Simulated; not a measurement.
# Is ReS (hypothetical, F-43m) stable when the ions move?, part 2 of 4

How do the phonons of ReS (hypothetical) change with temperature at fixed cell? The crystal structure is hypothetical: it was made by swapping elements on a known structure type.

DFT PBEsol, scalar-relativistic, plane waves, PAW.

So far. Step 2 (Probe on a coarse mesh): The start is under -30 GPa at this level and looks like a metal on this mesh. The relaxed cell has a = 5.183 Å (conventional setting).

**4. Finding the static equilibrium**

The vibrations must be taken about the equilibrium of this functional, not about the starting cell, so the structure is relaxed.

input.yaml reads:

```yaml
crystal:
  lattice:
    - [0.0, 2.5913473037, 2.5913473037]
    - [2.5913473037, 0.0, 2.5913473037]
    - [2.5913473037, 2.5913473037, 0.0]
  atoms:
    - { symbol: Re, position: [0.0, 0.0, 0.0] }
    - { symbol: S, position: [0.25, 0.25, 0.25] }
kpoints:
  mp_grid: { grid: [14, 14, 14] }
hamiltonian:
  xc: pbesol
scf:
  occupations: { method: gaussian, width: 0.1 }
output:
  forces: true
  stress: true
  eigenvalues: true
  write_density: true
  write_potential: true
  elf: true
  volumetric_format: npy
relax:
  adjacent_minimum: "off"
  f_tol: 0.005
  max_steps: 80
  cell: { stress_tol: 0.05 }
```

Command:

```bash
$ dft run input.yaml --threads 8 --pin off --max-ram 16384MiB --backend cpu --events-out ev --progress --plain --runs-dir out
```

Numbers of over 12 decimals in the logs are rounded to 6 here.

Log:

```text
[...]
Crystal: 2 atoms, lattice volume = 34.802 Å³
Basis set: ecut = 420 eV, 701 PW (Γ), exchange–correlation on 50×50×50 points (8 copies of the dense FFT grid, shifted against one another)
Bands: 15, of which v1, the nominal top of the filled ones, is band 11 counted from 1 (10 counted from 0)
Symmetry: 24 space group operations
[...]
k-points: 104 of 2744 (time reversal used)
[...]
SCF iter   1: F=—  HF=-11621.564244 eV  |F-HF|=—  |Δ(HF+E_count)|=         —  Δρ=6.39e-3  dr2=6.36e-3  ethr=1.77e-3  ⟨swp⟩=5.1  Hψ=8753  notcnv=0
[...]
SCF iter   6: F=-11621.564808 eV  HF=-11621.564808 eV  |F-HF|=3.10e-8  |Δ(HF+E_count)|=   3.56e-8  Δρ=1.12e-5  dr2=4.63e-8  ethr=4.76e-10  ⟨swp⟩=10.1  Hψ=10717  notcnv=0
SCF 1 converged in 6 iterations: F = -11621.564808 eV  dr2 = 4.63e-8
[...]
relax step   1: F+E_penalty+E_count = -11621.56480831 eV  Δ(F+E_penalty+E_count) = +0.000e0 eV  max|allowed force component| = 1.850e-17 eV/Å  Δτ_max = 0.0000 Å  P = +0.166 GPa  Ω = 34.802 Å³  (6 SCF iters, dr2 threshold 1.00e-7 eV, accepted)
Crystal: 2 atoms, lattice volume = 34.835 Å³
[...]
SCF iter   3: F=-11621.564810 eV  HF=-11621.564810 eV  |F-HF|=1.76e-9  |Δ(HF+E_count)|=   2.76e-7  Δρ=7.79e-6  dr2=2.77e-8  ethr=3.28e-10  ⟨swp⟩=6.5  Hψ=9244  notcnv=0
SCF 2 converged in 3 iterations: F = -11621.564810 eV  dr2 = 2.77e-8
relax step   2: F+E_penalty+E_count = -11621.56481041 eV  Δ(F+E_penalty+E_count) = -2.095e-6 eV  max|allowed force component| = 3.701e-17 eV/Å  Δτ_max = 0.0000 Å  P = -0.015 GPa  Ω = 34.835 Å³  energy of the carried Pulay correction = -1.315e-5 eV  (3 SCF iters, dr2 threshold 6.89e-8 eV, accepted)
[...]
SCF iter   5: F=-11621.564817 eV  HF=-11621.564817 eV  |F-HF|=3.64e-12  |Δ(HF+E_count)|=  1.82e-12  Δρ=1.42e-7  dr2=1.01e-11  ethr=1.00e-12  ⟨swp⟩=4.4  Hψ=7085  notcnv=0
SCF 3 converged in 5 iterations: F = -11621.564817 eV  dr2 = 1.01e-11
relax step   3: F+E_penalty+E_count = -11621.56481652 eV  Δ(F+E_penalty+E_count) = -6.112e-6 eV  max|allowed force component| = 6.014e-17 eV/Å  Δτ_max = 0.0000 Å  P = -0.015 GPa  Ω = 34.835 Å³  stress off target by 1.55e-2 GPa  SCF on the basis re-selected at this cell (its energy is not comparable with the rows above)  (5 SCF iters)
basis re-selected at this cell: Δ(F+E_penalty+E_count) = -6.112e-6 eV, ΔP = -0.000 GPa vs the last step (what re-selecting the basis moved, of the pressure what is left beyond the Pulay correction that the steps carried, after the strain that the cell walked since its last selection, with what the two solves' SCF thresholds leave and, on support functions, any second-order correction that the steps lacked; it is no m [...]
SCF converged after 5 iterations
Free energy (F): -11621.564817 eV
[...]
Internal energy: -11621.551874 eV  (E = F + TS)
E sigma→0 (E₀):  -11621.558345 eV
Entropy (-TS):   -0.012942 eV (-6.471 meV/atom)
Fermi energy:    14.037461 eV
[...]
--- Stress (GPa, compression-positive) ---
       -0.015476       0.000000       0.000000
        0.000000      -0.015476       0.000000
        0.000000       0.000000      -0.015476
  P = ⅓ Tr σ = -0.0155 GPa (-0.155 kbar)
--- Band table (eV; the first three rows and the last of 104) ---
  k-point 0: bands = [... 7 lower, 7.6937, 12.8521, 12.8521, 15.3087, 18.9617, 18.9617, 18.9617, 22.3542]
  k-point 1: bands = [... 7 lower, 7.7255, 12.8205, 12.8205, 15.5237, 18.7280, 18.9826, 18.9826, 21.9833]
  k-point 2: bands = [... 7 lower, 7.8123, 12.7567, 12.7567, 16.0690, 18.0907, 18.9410, 18.9410, 21.2251]
  k-point 103: bands = [... 7 lower, 9.3221, 11.3427, 12.5985, 13.9976, 15.2524, 16.7678, 21.8752, 22.2032]
--- Relaxed structure (2 steps of the walk, 2 accepted, 1 SCFs on fresh bases) ---
[...]
cell:  # Å, volume = 34.8346 Å³
    - [0, 2.592152, 2.592152]
    - [2.592152, 0, 2.592152]
    - [2.592152, 2.592152, 0]
  atoms:
    - { symbol: Re, position: [0, 0, 0] }
    - { symbol: S, position: [0.25, 0.25, 0.25] }
```

The job ended after 2.9 s (8 threads of Arm Neoverse V1, shared host; peak memory 0.44 GiB).

Little changed from the start: no atom moved by 0.005 Å and no cell edge by 0.1 %.

This step gave:

```yaml
pressure: -0.01548 GPa
volume_per_atom: 17.42 Å³
```

Valence density in the ac plane of a cell with a along [110], b along [-110] and c along [001] of the cube at fractional y = 0.000, with atoms of Re and S within 0.2 Å of it. It is the smooth field of the valence electrons, not physical close to the nuclei.

Values in e/Å³, 8 rows by 16 columns, each cell a mean:
```
5.4 2.5 0.8 0.7 0.7 0.7 1.6 4.6 5.4 2.5 0.8 0.7 0.7 0.7 1.6 4.6
0.8 0.6 1.0 1.0 0.7 1.1 0.7 0.7 0.8 0.6 1.0 1.0 0.7 1.1 0.7 0.7
0.1 0.2 0.6 0.9 0.8 0.8 0.3 0.1 0.1 0.2 0.6 0.9 0.8 0.8 0.3 0.1
0.0 0.1 0.2 0.4 0.5 0.3 0.1 0.1 0.0 0.1 0.2 0.4 0.5 0.3 0.1 0.1
0.0 0.1 0.1 0.1 0.1 0.1 0.1 0.1 0.0 0.1 0.1 0.1 0.1 0.1 0.1 0.1
0.2 0.1 0.1 0.1 0.1 0.1 0.1 0.2 0.2 0.1 0.1 0.1 0.1 0.1 0.1 0.2
1.5 0.6 0.2 0.1 0.1 0.1 0.4 1.2 1.5 0.6 0.2 0.1 0.1 0.1 0.4 1.2
6.3 3.2 0.5 0.2 0.2 0.3 1.8 5.6 6.3 3.2 0.5 0.2 0.2 0.3 1.8 5.6
```
Columns run along a (7.3 Å), rows up along c (5.2 Å), edges of the conventional cell, whose origin can differ from the input's. Atoms in or near the plane, at fractional coordinates: Re at (0.50, 0.00), Re at (0.00, 0.00), S at (0.75, 0.75), S at (0.25, 0.75).

ELF in the ac plane of a cell with a along [110], b along [-110] and c along [001] of the cube at fractional y = 0.000, with atoms of Re and S within 0.2 Å of it. It is the smooth field of the valence electrons, not physical close to the nuclei.

Ten even steps from '0' (0.02) to '9' (0.81), each cell a mean:
```
77457864677745786467
85599896478559989647
54795389545479538954
34882069633488206963
13686677421368667742
01378985200137898520
00145652000014565200
00012321000001232100
00011111000001111100
21111111122111111112
32111111233211111123
64111111256411111125
87312211588731221158
58523433775852343377
```
Columns run along a (7.3 Å), rows up along c (5.2 Å), edges of the conventional cell, whose origin can differ from the input's. Atoms in or near the plane, at fractional coordinates: Re at (0.50, 0.00), Re at (0.00, 0.00), S at (0.75, 0.75), S at (0.25, 0.75).

Electrostatic potential energy in the ac plane of a cell with a along [110], b along [-110] and c along [001] of the cube at fractional y = 0.000, with atoms of Re and S within 0.2 Å of it. With pseudopotentials it is smooth inside the atoms' cores, unlike the true potential.

Values in eV, 8 rows by 16 columns, each cell a mean:
```
-47 -27   2   2   0   5 -13 -43 -47 -27   2   2   0   5 -13 -43
  1   6  -6 -23 -21 -16   6   3   1   6  -6 -23 -21 -16   6   3
 16  14  -1 -21 -22 -11  11  16  16  14  -1 -21 -22 -11  11  16
 18  17  14  10   8  13  16  18  18  17  14  10   8  13  16  18
 18  18  17  17  17  17  18  18  18  18  17  17  17  17  18  18
 15  16  17  18  18  17  17  16  15  16  17  18  18  17  17  16
-11   2  13  17  17  15   7  -7 -11   2  13  17  17  15   7  -7
-51 -33   3  15  15  10 -18 -49 -51 -33   3  15  15  10 -18 -49
```
Columns run along a (7.3 Å; values clipped at the 3rd and 97th percentile), rows up along c (5.2 Å), edges of the conventional cell, whose origin can differ from the input's. Atoms in or near the plane, at fractional coordinates: Re at (0.50, 0.00), Re at (0.00, 0.00), S at (0.75, 0.75), S at (0.25, 0.75).

**5. Tight relaxation**

The thresholds are tightened for a last relaxation ahead of the phonons, and where mesh or smearing change with them the cell follows.

input.yaml reads:

```yaml
crystal:
  lattice:
    - [0.0, 2.592151664, 2.592151664]
    - [2.592151664, 0.0, 2.592151664]
    - [2.592151664, 2.592151664, 0.0]
  atoms:
    - { symbol: Re, position: [0.0, 0.0, 0.0] }
    - { symbol: S, position: [0.25, 0.25, 0.25] }
kpoints:
  mp_grid: { grid: [14, 14, 14] }
hamiltonian:
  xc: pbesol
scf:
  occupations: { method: methfessel_paxton, width: 0.2 }
output:
  forces: true
  stress: true
  eigenvalues: true
relax:
  adjacent_minimum: "off"
  f_tol: 0.001
  max_steps: 60
  cell: { stress_tol: 0.01 }
```

Log:

```text
[...]
Crystal: 2 atoms, lattice volume = 34.835 Å³
Basis set: ecut = 420 eV, 701 PW (Γ), exchange–correlation on 50×50×50 points (8 copies of the dense FFT grid, shifted against one another)
Bands: 15, of which v1, the nominal top of the filled ones, is band 11 counted from 1 (10 counted from 0)
Symmetry: 24 space group operations
[...]
k-points: 104 of 2744 (time reversal used)
[...]
k-point 103: bands = [... 7 lower, 9.3259, 11.3461, 12.6026, 14.0022, 15.2574, 16.7734, 21.8808, 22.2095]
--- Relaxed structure (2 steps of the walk, 2 accepted, 1 SCFs on fresh bases) ---
[...]
cell:  # Å, volume = 34.8265 Å³
    - [0, 2.591950, 2.591950]
    - [2.591950, 0, 2.591950]
    - [2.591950, 2.591950, 0]
  atoms:
    - { symbol: Re, position: [0, 0, 0] }
    - { symbol: S, position: [0.25, 0.25, 0.25] }
[key lines of the parts left out:]
SCF converged after 7 iterations
Free energy (F): -11621.560366 eV
Fermi energy:    14.040340 eV
P = ⅓ Tr σ = 0.0041 GPa (0.041 kbar)
```

It took 2.9 s on 8 threads; peak memory 0.44 GiB.

Little changed from the start: no atom moved by 0.005 Å and no cell edge by 0.1 %.

This step gave:

```yaml
pressure: 0.004061 GPa
volume_per_atom: 17.41 Å³
```

The residual pressure is 0.0041 GPa, small enough for phonons.

**6. A faulty attempt**

This input was changed on purpose, to see how the program answers.

input.yaml reads:

```yaml
crystal:
  lattice:
    - [0.0, 2.5919503667, 2.5919503667]
    - [2.5919503667, 0.0, 2.5919503667]
    - [2.5919503667, 2.5919503667, 0.0]
  atoms:
    - { symbol: Re, position: [0.0, 0.0, 0.0] }
    - { symbol: S, position: [0.25, 0.25, 0.25] }
kpoints:
  mp_grid: { grid: [10, 10, 10] }
hamiltonian:
  xc: pbesol
scf:
  occupations: { method: methfessel_paxton, width: 0.2 }
  max_iter: 60
output:
  eigenvalues: true
phonons:
  method: dfpt
  qmesh: [2, 2, 2]
  self_consistent: { temperatures: [300] }
```

Log:

```text
Error: invalid value for `phonons.self_consistent`: set with method: dfpt — the frames of phonons at temperature are drawn about the supercell of the finite-displacement method, which dfpt does not build; remove self_consistent or use method: fd, without the keys that are dfpt's alone (method's entry in the input reference names them)
```

It took 0.02 s on 8 threads; peak memory 0.031 GiB.

The program refused the input before any cycle.

The program's message: “Error: invalid value for `phonons.self_consistent`: set with method: dfpt — the frames of phonons at temperature are drawn about the supercell of the finite-displacement method, which dfpt does not bu …”

The fault put into the input: phonons at temperature asked of linear response.

(Continued in part 3 of 4.)

[Logs are printed without paths, hosts, clocks, repeated set-up lines and the standing remarks that a program may print on its own settings, such as how far it seeks lower states.]

[Hosts, paths, dates, database ids (printed as entryN), source tags and the programs' standing remarks are cut or masked in the printed files.]

[A step with changed settings may run another functional than the one named; its input shows which.]
